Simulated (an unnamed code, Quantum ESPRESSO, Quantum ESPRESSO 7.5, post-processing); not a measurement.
## Cd(0001), 4 layers, one monolayer of Na on fcc sites: capacitance across a vacuum gap

How does the Fermi level of Cd(0001), 4 layers, one monolayer of Na on fcc sites move as charge is added against a counter-electrode?

Main program and level: Quantum ESPRESSO 7.5; plane-wave DFT, PBE, GBRV ultrasoft pseudopotentials (geometry by the unnamed code with PAW datasets; geometry under PBE).

Report form: the programs' logs are mostly left out.

## 1. The structure

The cell holds 5 atoms: 4 Cd and 1 Na. Its edges and angles: a = 2.980 Å, b = 2.980 Å, c = 26.430 Å, α = 90.0°, β = 90.0°, γ = 60.0°. It derives from Cd. Vacuum lies along c.

## 2. Relaxation with the unnamed code

A relaxation in the unnamed code fixes the structure of this slab for the runs on it.

input.yaml reads:

```yaml
crystal:
  lattice:
    - [2.98, 0.0, 0.0]
    - [1.49, 2.5807557033, 0.0]
    - [0.0, 0.0, 26.43042]
  atoms:
    - { symbol: Cd, position: [0.6666666667, 0.6666666667, 0.2951144931] }
    - { symbol: Cd, position: [0.0, 0.0, 0.4014366779] }
    - { symbol: Cd, position: [0.6666666667, 0.6666666667, 0.5077588627] }
    - { symbol: Cd, position: [0.0, 0.0, 0.6140810475] }
    - { symbol: Na, position: [0.3333333333, 0.3333333333, 0.7116479246] }
kpoints:
  mp_grid: { grid: [12, 12, 1] }
hamiltonian:
  xc: pbe
scf:
  occupations: { method: fermi_dirac, width: 0.1 }
  convergence: { dr2_threshold: 1.0e-08 }
efield:
  axis: 3
  dipole_correction: true
  ramp_position: 0.97
  ramp_width: 0.04
relax:
  f_tol: 0.01
  constraints: [{ sites: [0, 1] }]
output:
  write_potential: true
  write_density: true
  volumetric_format: npy
```

The run is started by

```
$ dft run input.yaml --threads 4 --pin off --max-ram 8192MiB --backend cpu --events-out ev --progress --plain --runs-dir out
```

Run time: 40 s. Hardware: 4 threads of Arm Neoverse N1, shared host; peak memory 0.59 GiB.

The steps of the relaxation:

```
step  energy less that of the first step (eV)  largest force component (eV/Å)
   1                                   0.0000                          0.4502
   2                                  -0.0609                          0.1400
   3                                  -0.0784                          0.0561
   4                                  -0.0846                          0.0130
   5                                  -0.0859                          0.0049
   6                                  -0.0860                          0.0033
```

The atoms that moved most (Å):

```
atom     dx     dy     dz  length
 Na5  0.000  0.000  0.637   0.637
 Cd4  0.000  0.000  0.222   0.222
 Cd3  0.000  0.000  0.139   0.139
```

The relaxation lowers the energy by 17 meV an atom. Held were the atoms numbered 1 and 2; the forces quoted are those on the free ones.

Read from the output:

- free energy: -34503.7489 eV
- energy at zero smearing: -34503.7250 eV
- smearing term TS: 0.04791 eV
- Fermi energy: 5.167 eV
- symmetry operations: 6
- work function of the upper face: 3.275 eV
- work function of the lower face: 3.798 eV
- dipole along the normal: 0.02220 e·Å

## 3. SCF with pw.x: charge -0.0231 e

ESM with bc3 puts vacuum below and a metal electrode at the cell's upper end, z = c/2, which holds the counter charge and sets the zero of potential. tot_charge counts missing electrons, so a negative value adds electrons. The energies and forces that the log prints for charged cells are not used here.

Level of this step: plane-wave DFT, PBE, GBRV ultrasoft pseudopotentials (Quantum ESPRESSO 7.5).

q0.in reads:

```
&control
  prefix = 'q0'
  outdir = './out'
  pseudo_dir = './pseudo'
  calculation = 'scf'
  tprnfor = .true.
/
&system
  ibrav = 0
  nat = 5
  ntyp = 2
  ecutwfc = 40
  ecutrho = 200
  occupations = 'smearing'
  smearing = 'mv'
  degauss = 0.02
  assume_isolated = 'esm'
  esm_bc = 'bc3'
  tot_charge = -0.0231
/
&electrons
  conv_thr = 1e-08
  mixing_beta = 0.4
  electron_maxstep = 120
  mixing_mode = 'local-TF'
/
ATOMIC_SPECIES
  Cd  112.4140  cd_pbe_v1.uspp.F.UPF
  Na  22.9898  na_pbe_v1.5.uspp.F.UPF
CELL_PARAMETERS angstrom
  2.98000000001292 0.00000000000000 0.00000000000000
  1.49000000000646 2.58075570328881 0.00000000000000
  0.00000000000000 0.00000000000000 26.43042000000000
ATOMIC_POSITIONS crystal
  Cd  0.666666666667 0.666666666667 -0.193431168878
  Cd  -0.000000000000 -0.000000000000 -0.087108984078
  Cd  0.666666666667 0.666666666667 0.024482020525
  Cd  -0.000000000000 -0.000000000000 0.133933267981
  Na  0.333333333333 0.333333333333 0.247202542924
K_POINTS automatic
  12 12 1 0 0 0
```

The run is started by

```
$ OMP_NUM_THREADS=1 mpirun -n 4 pw.x -nk 4 -in q0.in > q0.out
```

Read from the output:

* Fermi energy: -0.952 eV
* vacuum line at the lower end of the cell, over the Fermi level: 3.817 eV
* slope of the potential above: -0.5420 eV/Å
* vacuum line at the upper end of the cell, over the Fermi level: 0.9525 eV

The potential energy, planar mean oscillates, so the rows of the table below give means over windows of 1 Å about each position, cut where the curve ends. Its maxima inside the range that stand out by 2 % of the span (Å: eV): -3.8: 1.14, -0.8: 1.62, 2.1: 1.41, 5.0: 1.50, 6.6: 36.6, 9.1: 2.86. Its minima: -5.0: -13.9, -2.4: -14.0, 0.6: -14.1, 3.5: -14.2, 5.8: -1.01, 7.3: -1.06.

Electrostatic potential energy of an electron; zero at the Fermi level. Potential energy, planar mean against z; means over each step:

```
z (Å)  potential energy, planar mean (eV)
  -13                                3.82
  -12                                3.82
  -11                                3.82
  -10                                3.82
   -9                                3.81
   -8                                3.77
   -7                                3.26
   -6                               -2.86
   -5                               -11.9
   -4                               -1.06
   -3                               -5.72
   -2                               -10.7
   -1                               0.419
    0                               -6.50
    1                               -10.3
    2                               0.398
    3                               -8.11
    4                               -9.06
    5                               0.866
    6                                13.2
    7                                15.6
    8                                1.60
    9                                2.80
   10                                2.61
   11                                2.14
   12                                1.61
   13                                1.16
```

By routine:

```
     routine  calls
       PWSCF      1
   electrons      1
     c_bands     47
     cegterg    240
       h_psi   1822
        fftw  58280
    vloc_psi   1822
     mix_rho     47
    sum_band     47
        ffts   5479
      calbec   2077
h_psi:calbec   1822
  add_vuspsi   1822
       s_psi   1822
```

The run needed 47 iterations to bring the estimated error under 1e-08 Ry.

Inside the slab this potential holds the local part of the pseudopotentials, which can be repulsive at the nuclei; only its value in the vacuum has a meaning of its own.

Gauss's law asks for a slope of 180.95 q/A = -0.544 eV/Å in the gap; the run gives -0.542.

## 4. Ground state: charge -0.0115 e

The charge is stepped; where the run before has converged, its density is the start.

q1.in, as its differences from the input of step 3:

```diff
@@ -1,3 +1,3 @@
 &control
-  prefix = 'q0'
+  prefix = 'q1'
   outdir = './out'
@@ -18,3 +18,3 @@
   esm_bc = 'bc3'
-  tot_charge = -0.0231
+  tot_charge = -0.0115
 /
@@ -25,2 +25,3 @@
   mixing_mode = 'local-TF'
+  startingpot = 'file'
 /
```

The run is started by

```
$ cp -r out/q0.save out/q1.save
$ OMP_NUM_THREADS=1 mpirun -n 4 pw.x -nk 4 -in q1.in > q1.out
```

This step gave:

| Property | Result |
| --- | --- |
| Fermi energy | -2.084 eV |
| vacuum line at the lower end of the cell, over the Fermi level | 3.811 eV |
| slope of the potential above | -0.2701 eV/Å |
| vacuum line at the upper end of the cell, over the Fermi level | 2.084 eV |

The electrode's potential over the Fermi level goes from 0.953 to 2.084 eV, the far face's from 3.817 to 3.811 eV.

## 5. SCF with pw.x

q2.in, as its differences from the input of step 4:

```diff
@@ -1,3 +1,3 @@
 &control
-  prefix = 'q1'
+  prefix = 'q2'
   outdir = './out'
@@ -18,3 +18,3 @@
   esm_bc = 'bc3'
-  tot_charge = -0.0115
+  tot_charge = 0.0
 /
```

The run is started by

```
$ cp -r out/q1.save out/q2.save
$ OMP_NUM_THREADS=1 mpirun -n 4 pw.x -nk 4 -in q2.in > q2.out
```

Numbers from this step:

| Item | Value |
| --- | --- |
| Fermi energy | -3.268 eV |
| vacuum line at the lower end of the cell, over the Fermi level | 3.813 eV |
| slope of the potential above | -1.12e-4 eV/Å |
| vacuum line at the upper end of the cell, over the Fermi level | 3.268 eV |

The run needed 20 iterations to bring the estimated error under 1e-08 Ry.

The electrode's potential over the Fermi level goes from 2.084 to 3.268 eV, the far face's from 3.811 to 3.813 eV.

## 6. SCF with pw.x: charge 0.0115 e

q3.in, as its differences from the input of step 5:

```diff
@@ -1,3 +1,3 @@
 &control
-  prefix = 'q2'
+  prefix = 'q3'
   outdir = './out'
@@ -18,3 +18,3 @@
   esm_bc = 'bc3'
-  tot_charge = 0.0
+  tot_charge = 0.0115
 /
```

The run is started by

```
$ cp -r out/q2.save out/q3.save
$ OMP_NUM_THREADS=1 mpirun -n 4 pw.x -nk 4 -in q3.in > q3.out
```

Read from the output:

```
Fermi energy                                                   : -4.496 eV
vacuum line at the lower end of the cell, over the Fermi level : 3.809 eV
slope of the potential above                                   : 0.2701 eV/Å
vacuum line at the upper end of the cell, over the Fermi level : 4.496 eV
```

The electrode's potential over the Fermi level goes from 3.268 to 4.496 eV, the far face's from 3.813 to 3.809 eV.

## 7. Ground state: charge 0.0231 e

q4.in, as its differences from the input of step 6:

```diff
@@ -1,3 +1,3 @@
 &control
-  prefix = 'q3'
+  prefix = 'q4'
   outdir = './out'
@@ -18,3 +18,3 @@
   esm_bc = 'bc3'
-  tot_charge = 0.0115
+  tot_charge = 0.0231
 /
```

The run is started by

```
$ cp -r out/q3.save out/q4.save
$ OMP_NUM_THREADS=1 mpirun -n 4 pw.x -nk 4 -in q4.in > q4.out
```

Numbers from this step:

| Quantity | Value |
| --- | --- |
| Fermi energy | -5.769 eV |
| vacuum line at the lower end of the cell, over the Fermi level | 3.806 eV |
| slope of the potential above | 0.5427 eV/Å |
| vacuum line at the upper end of the cell, over the Fermi level | 5.768 eV |

The electrode's potential over the Fermi level goes from 4.496 to 5.768 eV, the far face's from 3.809 to 3.806 eV.

## 8. Self-consistent run: charge 0.0461 e

q5.in, as its differences from the input of step 7:

```diff
@@ -1,3 +1,3 @@
 &control
-  prefix = 'q4'
+  prefix = 'q5'
   outdir = './out'
@@ -18,3 +18,3 @@
   esm_bc = 'bc3'
-  tot_charge = 0.0231
+  tot_charge = 0.0461
 /
```

The run is started by

```
$ cp -r out/q4.save out/q5.save
$ OMP_NUM_THREADS=1 mpirun -n 4 pw.x -nk 4 -in q5.in > q5.out
```

Read from the output:

* Fermi energy: -8.37 eV
* vacuum line at the lower end of the cell, over the Fermi level: 3.815 eV
* slope of the potential above: 1.083 eV/Å
* vacuum line at the upper end of the cell, over the Fermi level: 8.369 eV

The electrode's potential over the Fermi level goes from 5.768 to 8.369 eV, the far face's from 3.806 to 3.815 eV.

Gauss's law asks for a slope of 180.95 q/A = 1.085 eV/Å in the gap; the run gives 1.083.

Each curve counts from the Fermi level of its own run.

The potential energy (potential at -0.0231 e) oscillates, so the rows of the table below give means over windows of 2 Å about each position, cut where the curve ends. Its maxima inside the range that stand out by 2 % of the span (Å: eV): -3.8: 1.14, -0.8: 1.62, 2.1: 1.41, 5.0: 1.50, 6.6: 36.6, 9.1: 2.86. Its minima: -5.0: -13.9, -2.4: -14.0, 0.6: -14.1, 3.5: -14.2, 5.8: -1.01, 7.3: -1.06.

The runs together. Table of potential energy by z; means over each step:

```
z (Å)  potential at -0.0231 e (eV)  potential at -0.0115 e (eV)  potential at 0 e (eV)  potential at 0.0115 e (eV)  potential at 0.0231 e (eV)  potential at 0.0461 e (eV)
  -12                         3.82                         3.81                   3.81                        3.81                        3.81                        3.82
  -10                         3.81                         3.81                   3.81                        3.81                        3.81                        3.81
   -8                         3.73                         3.72                   3.72                        3.72                        3.72                        3.73
   -6                        -3.93                        -3.93                  -3.93                       -3.93                       -3.93                       -3.93
   -4                        -3.69                        -3.69                  -3.69                       -3.69                       -3.69                       -3.68
   -2                        -7.91                        -7.91                  -7.91                       -7.91                       -7.91                       -7.90
    0                        -6.24                        -6.25                  -6.24                       -6.25                       -6.25                       -6.24
    2                        -2.67                        -2.67                  -2.67                       -2.67                       -2.67                       -2.67
    4                        -7.37                        -7.37                  -7.37                       -7.37                       -7.37                       -7.37
    6                         14.1                         14.1                   14.1                        14.1                        14.1                        14.1
    8                         2.14                         2.14                   2.15                        2.17                        2.20                        2.28
   10                         2.59                         2.88                   3.21                        3.59                        3.99                        4.86
   12                         1.61                         2.41                   3.27                        4.17                        5.11                        7.05
```

## 9. Potential against charge, and the capacitance

Numbers from this step:

| Quantity | Value |
| --- | --- |
| mean capacitance (straight-line fit) | 1.938 μF/cm² |
| effective gap ε₀/C | 4.568 Å |

The electrode's potential less the Fermi level by charge of the slab:

```
charge of the slab (1e13 e/cm²)  electrode's potential less the Fermi level (eV)
                          -3.00                                            0.953
                          -1.50                                             2.08
                           0.00                                             3.27
                           1.50                                             4.50
                           3.00                                             5.77
                           5.99                                             8.37
```

The differential capacitance by charge of the slab:

```
charge of the slab (1e13 e/cm²)  differential capacitance (μF/cm²)
                          -2.25                               2.14
                          -0.75                               2.02
                           0.75                               1.95
                           2.25                               1.90
                           4.50                               1.84
```

## 10. Ground state: constant Fermi level -6.0 eV

GC-SCF turns the question round: the Fermi level is set (gcscf_mu, against the electrode) and the charge is found.

mu0.in, as its differences from the input of step 8:

```diff
@@ -1,3 +1,3 @@
 &control
-  prefix = 'q5'
+  prefix = 'mu0'
   outdir = './out'
@@ -18,10 +18,14 @@
   esm_bc = 'bc3'
-  tot_charge = 0.0461
+  lgcscf = .true.
+  gcscf_mu = -6.0
+  gcscf_conv_thr = 0.001
 /
 &electrons
-  conv_thr = 1e-08
-  mixing_beta = 0.4
-  electron_maxstep = 120
-  mixing_mode = 'local-TF'
-  startingpot = 'file'
+  conv_thr = 1e-09
+  mixing_beta = 0.2
+  electron_maxstep = 160
+  mixing_mode = 'TF'
+  diagonalization = 'rmm-davidson'
+  diago_rmm_conv = .false.
+  diago_full_acc = .true.
 /
```

The run is started by

```
$ OMP_NUM_THREADS=1 mpirun -n 4 pw.x -nk 4 -in mu0.in > mu0.out
```

The program stopped the run after its cycles had begun.

The message: “c_bands (1): too many bands are not converged”. The eigensolver gave up; a looser start, smaller mixing or the cg solver usually get past it.

## 11. SCF with pw.x: constant Fermi level -3.0 eV

mu1.in, as its differences from the input of step 10:

```diff
@@ -1,3 +1,3 @@
 &control
-  prefix = 'mu0'
+  prefix = 'mu1'
   outdir = './out'
@@ -19,3 +19,3 @@
   lgcscf = .true.
-  gcscf_mu = -6.0
+  gcscf_mu = -3.0
   gcscf_conv_thr = 0.001
```

The run is started by

```
$ OMP_NUM_THREADS=1 mpirun -n 4 pw.x -nk 4 -in mu1.in > mu1.out
```

The run ended with an error.

## 12. SCF with pw.x: between two electrodes with a field of 0.002 Ry/bohr

bc2 puts electrodes at both ends of the cell; esm_efield times the cell length sets the bias between them, and the slab stays neutral.

bc2.in reads:

```
&control
  prefix = 'bc2'
  outdir = './out'
  pseudo_dir = './pseudo'
  calculation = 'scf'
  tprnfor = .true.
/
&system
  ibrav = 0
  nat = 5
  ntyp = 2
  ecutwfc = 40
  ecutrho = 200
  occupations = 'smearing'
  smearing = 'mv'
  degauss = 0.02
  assume_isolated = 'esm'
  esm_bc = 'bc2'
  esm_efield = 0.002
/
&electrons
  conv_thr = 1e-07
  mixing_beta = 0.4
  electron_maxstep = 120
  mixing_mode = 'local-TF'
/
ATOMIC_SPECIES
  Cd  112.4140  cd_pbe_v1.uspp.F.UPF
  Na  22.9898  na_pbe_v1.5.uspp.F.UPF
CELL_PARAMETERS angstrom
  2.98000000001292 0.00000000000000 0.00000000000000
  1.49000000000646 2.58075570328881 0.00000000000000
  0.00000000000000 0.00000000000000 26.43042000000000
ATOMIC_POSITIONS crystal
  Cd  0.666666666667 0.666666666667 -0.220316855901
  Cd  -0.000000000000 -0.000000000000 -0.113994671101
  Cd  0.666666666667 0.666666666667 -0.002403666498
  Cd  -0.000000000000 -0.000000000000 0.107047580959
  Na  0.333333333333 0.333333333333 0.220316855901
K_POINTS automatic
  12 12 1 0 0 0
```

The run is started by

```
$ OMP_NUM_THREADS=1 mpirun -n 4 pw.x -nk 4 -in bc2.in > bc2.out
```

Hardware: 4 MPI ranks.

Numbers from this step:

```
Fermi energy                                                   : -2.883 eV
slope of the potential below                                   : -0.07501 eV/Å
vacuum line at the lower end of the cell, over the Fermi level : 4.242 eV
slope of the potential above                                   : -0.07310 eV/Å
vacuum line at the upper end of the cell, over the Fermi level : 2.885 eV
```

[end of part 1 of 2]

[Logs are printed without paths, hosts, clocks, repeated set-up lines and the standing remarks that a program may print on its own settings, such as how far it seeks lower states.]

[Hosts, paths, dates, database ids (printed as entryN), source tags and the programs' standing remarks are cut or masked in the printed files.]

[Maps of the electrostatic potential energy from the unnamed code leave out the sawtooth potential of an applied field or a dipole correction, so their vacuum need not be flat; planar profiles and work functions include it.]
